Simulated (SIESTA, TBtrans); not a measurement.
# Green-function transport: 1,2-ethanedithiolate between adatoms on two Pt(111) faces, 3 x 3 cell, first of a series, part 3 of 4

Aim: the trend of the conductance over a series that starts from 1,2-ethanedithiolate between adatoms on two Pt(111) faces, 3 x 3 cell. The current runs along the third cell vector; the first and last atoms are layers of the leads.

SIESTA 5.4.2 and TBtrans 5.4.2; PBEsol, numerical atomic orbitals (SZP), PseudoDojo norm-conserving files converted to PSML; Green functions with half-infinite leads (the session's first sound run).

So far, conductance (G₀): step 4 (T(E) at 0 V, 82 atoms, case carbon atoms 2) 0.170. Also open channels of the lead: step 4 16.2.

## (5) Self-consistent junction, 0 V, 88 atoms, case carbon atoms 4

This step: PBEsol, numerical atomic orbitals (SZP), PseudoDojo norm-conserving files converted to PSML; periodic run of the junction (SIESTA 5.4.2).

System of this step: 1,4-butanedithiolate between adatoms on two Pt(111) faces, 3 x 3 cell. The cell holds 88 atoms: 74 Pt, 2 S, 8 H and 4 C. Its edges and angles: a = 8.422 Å, b = 8.422 Å, c = 30.273 Å, α = 90.0°, β = 90.0°, γ = 60.0°. Regions: left electrode layer, 27 atoms (27 Pt); scattering region, 34 atoms (20 Pt, 2 S, 8 H and 4 C); right electrode layer, 27 atoms (27 Pt). The structure's axis is c.

Changed here: carbon atoms 4.

DEV.fdf reads:

```
SystemLabel DEV
NumberOfAtoms 88
NumberOfSpecies 4
%block ChemicalSpeciesLabel
  1 78 Pt
  2 16 S
  3 1 H
  4 6 C
%endblock ChemicalSpeciesLabel
LatticeConstant 1.0 Ang
%block LatticeVectors
  8.421642 0.000000 0.000000
  4.210821 7.293356 0.000000
  0.000000 0.000000 30.273431
%endblock LatticeVectors
AtomicCoordinatesFormat Ang
%block AtomicCoordinatesAndAtomicSpecies
  0.000000 0.000000 1.146040 1
  1.403607 2.431119 1.146040 1
  2.807214 4.862237 1.146040 1
  2.807214 0.000000 1.146040 1
  4.210821 2.431119 1.146040 1
  5.614428 4.862237 1.146040 1
  5.614428 0.000000 1.146040 1
  7.018035 2.431119 1.146040 1
  8.421642 4.862237 1.146040 1
  1.403607 0.810373 3.438121 1
  2.807214 3.241491 3.438121 1
  4.210821 5.672610 3.438121 1
  4.210821 0.810373 3.438121 1
  5.614428 3.241491 3.438121 1
  7.018035 5.672610 3.438121 1
  7.018035 0.810373 3.438121 1
  8.421642 3.241491 3.438121 1
  9.825249 5.672610 3.438121 1
  2.807214 1.620746 5.730201 1
  4.210821 4.051864 5.730201 1
  5.614428 6.482983 5.730201 1
  5.614428 1.620746 5.730201 1
  7.018035 4.051864 5.730201 1
  8.421642 6.482983 5.730201 1
  8.421642 1.620746 5.730201 1
  9.825249 4.051864 5.730201 1
  11.228856 6.482983 5.730201 1
  4.210821 2.431119 7.793074 1
  3.585436 1.207972 9.699700 2
  2.502333 2.708920 11.226019 3
  3.140454 1.827784 11.346829 4
  4.975092 2.942671 11.621252 3
  2.558942 1.055127 11.859710 3
  4.393549 2.174336 12.146328 4
  5.034139 1.288826 12.245350 3
  3.387506 3.573427 13.443919 3
  4.028096 2.687916 13.542940 4
  5.862707 3.807118 13.829568 3
  3.446549 1.919582 14.068014 3
  5.281189 3.034463 14.342443 4
  5.919308 2.153325 14.463252 3
  4.836202 3.654272 15.989573 2
  4.210821 2.431119 17.896196 1
  1.403607 0.810373 19.959069 1
  2.807214 3.241491 19.959069 1
  4.210821 5.672610 19.959069 1
  4.210821 0.810373 19.959069 1
  5.614428 3.241491 19.959069 1
  7.018035 5.672610 19.959069 1
  7.018035 0.810373 19.959069 1
  8.421642 3.241491 19.959069 1
  9.825249 5.672610 19.959069 1
  2.807214 1.620746 22.251149 1
  4.210821 4.051864 22.251149 1
  5.614428 6.482983 22.251149 1
  5.614428 1.620746 22.251149 1
  7.018035 4.051864 22.251149 1
  8.421642 6.482983 22.251149 1
  8.421642 1.620746 22.251149 1
  9.825249 4.051864 22.251149 1
  11.228856 6.482983 22.251149 1
  0.000000 0.000000 24.543230 1
  1.403607 2.431119 24.543230 1
  2.807214 4.862237 24.543230 1
  2.807214 0.000000 24.543230 1
  4.210821 2.431119 24.543230 1
  5.614428 4.862237 24.543230 1
  5.614428 0.000000 24.543230 1
  7.018035 2.431119 24.543230 1
  8.421642 4.862237 24.543230 1
  1.403607 0.810373 26.835310 1
  2.807214 3.241491 26.835310 1
  4.210821 5.672610 26.835310 1
  4.210821 0.810373 26.835310 1
  5.614428 3.241491 26.835310 1
  7.018035 5.672610 26.835310 1
  7.018035 0.810373 26.835310 1
  8.421642 3.241491 26.835310 1
  9.825249 5.672610 26.835310 1
  2.807214 1.620746 29.127391 1
  4.210821 4.051864 29.127391 1
  5.614428 6.482983 29.127391 1
  5.614428 1.620746 29.127391 1
  7.018035 4.051864 29.127391 1
  8.421642 6.482983 29.127391 1
  8.421642 1.620746 29.127391 1
  9.825249 4.051864 29.127391 1
  11.228856 6.482983 29.127391 1
%endblock AtomicCoordinatesAndAtomicSpecies
XC.Functional GGA
XC.Authors PBEsol
PAO.BasisSize SZP
PAO.EnergyShift 0.01 Ry
PAO.SplitNorm 0.15
Mesh.Cutoff 300 Ry
ElectronicTemperature 300 K
Spin non-polarized
MaxSCFIterations 200
SCF.MustConverge true
SCF.DM.Tolerance 0.0001
SCF.H.Tolerance 0.001 eV
SCF.Mixer.Method Pulay
SCF.Mixer.Weight 0.05
SCF.Mixer.History 10
WriteMullikenPop 1
%block kgrid.MonkhorstPack
  4 0 0 0.0
  0 4 0 0.0
  0 0 2 0.0
%endblock kgrid.MonkhorstPack
%block TS.Elecs
  Left
  Right
%endblock TS.Elecs
%block TS.Elec.Left
  HS ELEC.TSHS
  chemical-potential Left
  semi-inf-direction -A3
  electrode-position 1
  bulk false
  Eta 0.0001 eV
  Out-of-core true
  tbt.Out-of-core false
%endblock TS.Elec.Left
%block TS.Elec.Right
  HS ELEC.TSHS
  chemical-potential Right
  semi-inf-direction +A3
  electrode-position end -1
  bulk false
  Eta 0.0001 eV
  Out-of-core true
  tbt.Out-of-core false
%endblock TS.Elec.Right
%block TS.ChemPots
  Left
  Right
%endblock TS.ChemPots
%block TS.ChemPot.Left
  mu V/2
  contour.eq
    begin
      C-Left
      T-Left
    end
%endblock TS.ChemPot.Left
%block TS.Contour.C-Left
  part circle
  from -120.0 eV + V/2 to -10 kT + V/2
  points 40
  method g-legendre
%endblock TS.Contour.C-Left
%block TS.Contour.T-Left
  part tail
  from prev to inf
  points 10
  method g-fermi
%endblock TS.Contour.T-Left
%block TS.ChemPot.Right
  mu -V/2
  contour.eq
    begin
      C-Right
      T-Right
    end
%endblock TS.ChemPot.Right
%block TS.Contour.C-Right
  part circle
  from -120.0 eV - V/2 to -10 kT - V/2
  points 40
  method g-legendre
%endblock TS.Contour.C-Right
%block TS.Contour.T-Right
  part tail
  from prev to inf
  points 10
  method g-fermi
%endblock TS.Contour.T-Right
TS.Elecs.Neglect.Principal true
TS.Contours.Eq.Pole 2.5 eV
%block TS.Contours.nEq
  neq
%endblock TS.Contours.nEq
%block TS.Contour.nEq.neq
  part line
  from -|V|/2 - 5 kT to |V|/2 + 5 kT
  delta 0.02 eV
  method mid-rule
%endblock TS.Contour.nEq.neq
SaveElectrostaticPotential true
DM.UseSaveDM true
SolutionMethod diagon
TS.HS.Save true
```

Run with:

```bash
$ OMP_NUM_THREADS=1 mpirun -n 4 siesta DEV.fdf > s1.scf0.out
```

What it wrote:

```text
[...]
initatomlists: Number of atoms, orbitals, and projectors:     88  1048  2476
siesta: k-grid: Number of k-points = 23
Attempting to read DM from file... Failed...
InitMesh: MESH = 80 x 80 x 320 = 2048000
[...]
iscf     Eharris(eV)        E_KS(eV)     FreeEng(eV)     dDmax    Ef(eV) dHmax(eV)
[...]
scf:   31  -264145.407592  -264145.407591  -264145.764987  0.000010 -3.378303  0.003416
   scf:   32  -264145.407599  -264145.407595  -264145.764988  0.000021 -3.378327  0.003206
   scf:   33  -264145.407590  -264145.407593  -264145.764990  0.000047 -3.378365  0.001408
   scf:   34  -264145.407567  -264145.407580  -264145.764990  0.000046 -3.378303  0.000771
[...]
SCF Convergence by DM+H criterion
max |DM_out - DM_in|         :     0.0000455607
max |H_out - H_in|      (eV) :     0.0007712087
SCF cycle converged after 34 iterations
siesta:         Total = -264145.407580
siesta:         Fermi =      -3.378303
dhscf: Vacuum level (max, mean) =    1.908789    1.504361 eV
Job completed
```

It took 20 min on 4 MPI ranks of Arm Neoverse V1, shared host; peak memory 1.5 GiB.

The largest force on an atom between the electrode layers is 2.6 eV/Å, so this geometry lies well off its minimum at this level.

## (6) T(E) at 0 V, 88 atoms, case carbon atoms 4

This step: PBEsol, numerical atomic orbitals (SZP), PseudoDojo norm-conserving files converted to PSML; Hamiltonian of the periodic cell between leads' self-energies (TBtrans 5.4.2).

TBT.fdf reads:

```
TS.Voltage 0 eV
TBT.HS DEV.TSHS
%block TBT.k
  4 0 0 0.0
  0 4 0 0.0
  0 0 1 0.0
%endblock TBT.k
%block TBT.Contour.line
  from -1.02 eV to 1.02 eV
  delta 0.04 eV
  method mid-rule
%endblock TBT.Contour.line
TBT.T.Bulk true
TBT.DOS.Gf true
TBT.T.Eig 3
TBT.Elecs.Eta 0.0001 eV
%include DEV.fdf
```

Run with:

```bash
$ OMP_NUM_THREADS=1 mpirun -n 4 tbtrans TBT.fdf > s1.tbt0.out
```

What it wrote:

```text
[set-up: chosen lines alone; mixer, timer, moment and ruler lines and repeats of a warning are left out throughout]
                           *  WELCOME TO TBtrans  *
reinit: Reading from file TBT.fdf
reinit: System Label: DEV
tbt: Number of transport k-points = 10
tbt: Electronic temperature (reference)             =  300.0000 K
tbt: No applied bias
tbt:           >> Electrodes <<
tbt: >> Left
tbt:   Chemical shift                               =    0.000000 eV
tbt:   Electronic temperature                       =  300.000000 K
[...]
tbt:   Electronic temperature                       =  300.000000 K
tbt:   Electrode self-energy imaginary Eta          =  0.1000E-03 eV
ts:              >> TBtrans contour <<
 Left principal cell is perfect!
 Right principal cell is perfect!
Region (34): [A]-device
  [ 28 -- 61 ]
  [ 1 -- 27 ]
  [ 28 -- 35 ]
  [ 62 -- 88 ]
  [ 43 -- 61 ]
Region (3): [TRI] device region
tbt: [memory] sum of electrode and sparse: 32.952 MB
tbt: Estimated file size of DEV.TBT.nc: 2.062 MB
[...]
Currents (ensure entire Fermi function window):
Left -> Right, V [V] / I [A]:  0.00000     V /  0.00000     A
Left -> Right, V [V] / P [W]:  0.00000     V /  0.00000     W
```

Elapsed: 9.5 min, on 4 MPI ranks; peak memory 0.43 GiB.

One spin. Transmission against energy, zero at the Fermi level:

```csv
energy (eV),transmission
-1.000,0.0537
-0.960,0.0591
-0.880,0.0524
-0.840,0.0565
-0.800,0.0971
-0.720,0.0795
-0.680,0.0925
-0.640,0.112
-0.560,0.167
-0.520,0.187
-0.440,0.281
-0.400,0.316
-0.360,0.412
-0.280,0.549
-0.240,0.585
-0.200,0.612
-0.120,0.529
-0.080,0.436
-0.040,0.249
0.000,0.188
0.040,0.140
0.080,0.117
0.120,0.0810
0.200,0.0435
0.240,0.0440
0.280,0.0229
0.360,0.00879
0.400,0.00632
0.440,0.00382
0.520,0.00296
0.560,0.00296
0.640,0.00231
0.680,0.00195
0.720,0.00161
0.800,0.00112
0.840,9.9e-4
0.880,8.8e-4
0.960,7.4e-4
1.000,6.9e-4
```

The conductance is 0.207 G0, 22 % over that of the case carbon atoms 2. That is a thermal mean; T at the Fermi level itself gives 0.188 G0. At the Fermi level one eigenchannel carries it, with T = 0.19 (means over the transverse mesh). The thermopower is positive, since T(E) falls through the Fermi level.

## (7) Self-consistent junction, 0 V, 94 atoms, case carbon atoms 6

This step: PBEsol, numerical atomic orbitals (SZP), PseudoDojo norm-conserving files converted to PSML; periodic run of the junction (SIESTA 5.4.2).

System of this step: 1,6-hexanedithiolate between adatoms on two Pt(111) faces, 3 x 3 cell. The cell holds 94 atoms: 74 Pt, 2 S, 12 H and 6 C. Cell: a = 8.422 Å, b = 8.422 Å, c = 32.776 Å, α = 90.0°, β = 90.0°, γ = 60.0°. Regions: left electrode layer, 27 atoms (27 Pt); scattering region, 40 atoms (20 Pt, 2 S, 12 H and 6 C); right electrode layer, 27 atoms (27 Pt). The structure's axis is c.

Changed here: carbon atoms 6.

DEV.fdf: that of step 5 with these lines changed.

```diff
@@ -1,3 +1,3 @@
 SystemLabel DEV
-NumberOfAtoms 88
+NumberOfAtoms 94
 NumberOfSpecies 4
@@ -13,3 +13,3 @@
   4.210821 7.293356 0.000000
-  0.000000 0.000000 30.273431
+  0.000000 0.000000 32.775552
 %endblock LatticeVectors
@@ -45,62 +45,11 @@
   4.210821 2.431119 7.793074 1
-  3.585436 1.207972 9.699700 2
-  2.502333 2.708920 11.226019 3
-  3.140454 1.827784 11.346829 4
-  4.975092 2.942671 11.621252 3
-  2.558942 1.055127 11.859710 3
-  4.393549 2.174336 12.146328 4
-  5.034139 1.288826 12.245350 3
-  3.387506 3.573427 13.443919 3
-  4.028096 2.687916 13.542940 4
-  5.862707 3.807118 13.829568 3
-  3.446549 1.919582 14.068014 3
-  5.281189 3.034463 14.342443 4
-  5.919308 2.153325 14.463252 3
-  4.836202 3.654272 15.989573 2
-  4.210821 2.431119 17.896196 1
-  1.403607 0.810373 19.959069 1
-  2.807214 3.241491 19.959069 1
-  4.210821 5.672610 19.959069 1
-  4.210821 0.810373 19.959069 1
-  5.614428 3.241491 19.959069 1
-  7.018035 5.672610 19.959069 1
-  7.018035 0.810373 19.959069 1
-  8.421642 3.241491 19.959069 1
-  9.825249 5.672610 19.959069 1
-  2.807214 1.620746 22.251149 1
-  4.210821 4.051864 22.251149 1
-  5.614428 6.482983 22.251149 1
-  5.614428 1.620746 22.251149 1
-  7.018035 4.051864 22.251149 1
-  8.421642 6.482983 22.251149 1
-  8.421642 1.620746 22.251149 1
-  9.825249 4.051864 22.251149 1
-  11.228856 6.482983 22.251149 1
-  0.000000 0.000000 24.543230 1
-  1.403607 2.431119 24.543230 1
-  2.807214 4.862237 24.543230 1
-  2.807214 0.000000 24.543230 1
-  4.210821 2.431119 24.543230 1
-  5.614428 4.862237 24.543230 1
-  5.614428 0.000000 24.543230 1
-  7.018035 2.431119 24.543230 1
-  8.421642 4.862237 24.543230 1
-  1.403607 0.810373 26.835310 1
-  2.807214 3.241491 26.835310 1
-  4.210821 5.672610 26.835310 1
-  4.210821 0.810373 26.835310 1
-  5.614428 3.241491 26.835310 1
-  7.018035 5.672610 26.835310 1
-  7.018035 0.810373 26.835310 1
-  8.421642 3.241491 26.835310 1
-  9.825249 5.672610 26.835310 1
-  2.807214 1.620746 29.127391 1
-  4.210821 4.051864 29.127391 1
-  5.614428 6.482983 29.127391 1
-  5.614428 1.620746 29.127391 1
-  7.018035 4.051864 29.127391 1
-  8.421642 6.482983 29.127391 1
-  8.421642 1.620746 29.127391 1
-  9.825249 4.051864 29.127391 1
-  11.228856 6.482983 29.127391 1
+  5.382332 2.962692 9.759650 2
+  3.658694 3.740667 11.234587 3
+[... 58 atom lines left out ...]
+  5.614428 1.620746 31.629512 1
+  7.018035 4.051864 31.629512 1
+  8.421642 6.482983 31.629512 1
+  8.421642 1.620746 31.629512 1
+  9.825249 4.051864 31.629512 1
+  11.228856 6.482983 31.629512 1
 %endblock AtomicCoordinatesAndAtomicSpecies
```

Atom lines that are left out differ too.

Run with:

```bash
$ OMP_NUM_THREADS=1 mpirun -n 4 siesta DEV.fdf > s2.scf0.out
```

What it wrote:

```text
[...]
initatomlists: Number of atoms, orbitals, and projectors:     94  1082  2512
siesta: k-grid: Number of k-points = 23
Attempting to read DM from file... Failed...
InitMesh: MESH = 80 x 80 x 360 = 2304000
[...]
iscf     Eharris(eV)        E_KS(eV)     FreeEng(eV)     dDmax    Ef(eV) dHmax(eV)
[...]
scf:   31  -264532.141610  -264532.141614  -264532.498764  0.000048 -3.454073  0.001991
   scf:   32  -264532.141611  -264532.141613  -264532.498764  0.000054 -3.454068  0.001786
   scf:   33  -264532.141614  -264532.141613  -264532.498765  0.000020 -3.454056  0.001564
   scf:   34  -264532.141624  -264532.141619  -264532.498765  0.000031 -3.454129  0.000847
[...]
SCF Convergence by DM+H criterion
max |DM_out - DM_in|         :     0.0000310271
max |H_out - H_in|      (eV) :     0.0008465220
SCF cycle converged after 34 iterations
siesta:         Total = -264532.141619
siesta:         Fermi =      -3.454129
dhscf: Vacuum level (max, mean) =    1.818473    1.236316 eV
Job completed
```

Wall time 23 min (4 MPI ranks); peak memory 1.6 GiB.

The largest force on an atom between the electrode layers is 2.8 eV/Å, so this geometry lies well off its minimum at this level.

## (8) Transmission at zero bias, 94 atoms, case carbon atoms 6

This step: PBEsol, numerical atomic orbitals (SZP), PseudoDojo norm-conserving files converted to PSML; Hamiltonian of the periodic cell between leads' self-energies (TBtrans 5.4.2).

TBT.fdf is that of step 6.

Run with:

```bash
$ OMP_NUM_THREADS=1 mpirun -n 4 tbtrans TBT.fdf > s2.tbt0.out
```

What it wrote:

```text
[set-up: chosen lines alone; mixer, timer, moment and ruler lines and repeats of a warning are left out throughout]
                           *  WELCOME TO TBtrans  *
reinit: Reading from file TBT.fdf
reinit: System Label: DEV
tbt: Number of transport k-points = 10
tbt: Electronic temperature (reference)             =  300.0000 K
tbt: No applied bias
tbt:           >> Electrodes <<
tbt: >> Left
tbt:   Chemical shift                               =    0.000000 eV
tbt:   Electronic temperature                       =  300.000000 K
[...]
tbt:   Electronic temperature                       =  300.000000 K
tbt:   Electrode self-energy imaginary Eta          =  0.1000E-03 eV
ts:              >> TBtrans contour <<
 Left principal cell is perfect!
 Right principal cell is perfect!
Region (40): [A]-device
  [ 28 -- 67 ]
  [ 1 -- 27 ]
  [ 28 -- 32 ]
  [ 68 -- 94 ]
  [ 49 -- 67 ]
Region (4): [TRI] device region
tbt: [memory] sum of electrode and sparse: 33.249 MB
tbt: Estimated file size of DEV.TBT.nc: 2.129 MB
[...]
Currents (ensure entire Fermi function window):
Left -> Right, V [V] / I [A]:  0.00000     V /  0.00000     A
Left -> Right, V [V] / P [W]:  0.00000     V /  0.00000     W
```

Elapsed: 9.5 min, on 4 MPI ranks; peak memory 0.42 GiB.

One spin. Table of transmission by energy, zero at the Fermi level:

| energy (eV) | transmission |
| --- | --- |
| -1.000 | 0.00417 |
| -0.960 | 0.00437 |
| -0.880 | 0.00393 |
| -0.840 | 0.00399 |
| -0.800 | 0.00613 |
| -0.720 | 0.00449 |
| -0.680 | 0.00408 |
| -0.640 | 0.00411 |
| -0.560 | 0.00439 |
| -0.520 | 0.00425 |
| -0.440 | 0.00558 |
| -0.400 | 0.00608 |
| -0.360 | 0.00682 |
| -0.280 | 0.00939 |
| -0.240 | 0.0115 |
| -0.200 | 0.0153 |
| -0.120 | 0.0199 |
| -0.080 | 0.0265 |
| -0.040 | 0.0235 |
| 0.000 | 0.0185 |
| 0.040 | 0.0138 |
| 0.080 | 0.00873 |
| 0.120 | 0.00622 |
| 0.200 | 0.00375 |
| 0.240 | 0.00340 |
| 0.280 | 0.00255 |
| 0.360 | 0.00152 |
| 0.400 | 0.00127 |
| 0.440 | 9.5e-4 |
| 0.520 | 9.7e-4 |
| 0.560 | 0.00109 |
| 0.640 | 0.00154 |
| 0.680 | 0.00123 |
| 0.720 | 8.7e-4 |
| 0.800 | 5.5e-4 |
| 0.840 | 4.9e-4 |
| 0.880 | 4.5e-4 |
| 0.960 | 3.9e-4 |
| 1.000 | 3.7e-4 |

The conductance is 0.0181 G0, 0.11 times that of the case carbon atoms 2. At the Fermi level one eigenchannel carries it, with T = 0.018 (means over the transverse mesh).

[end of part 3 of 4]

[Logs are printed without paths, hosts, clocks, repeated set-up lines and the standing remarks that a program may print on its own settings, such as how far it seeks lower states.]

[Hosts, paths, dates, database ids (printed as entryN), source tags and the programs' standing remarks are cut or masked in the printed files.]

[The hand estimate by Mott's formula is printed only where it lies within 25 % of the full integral.]
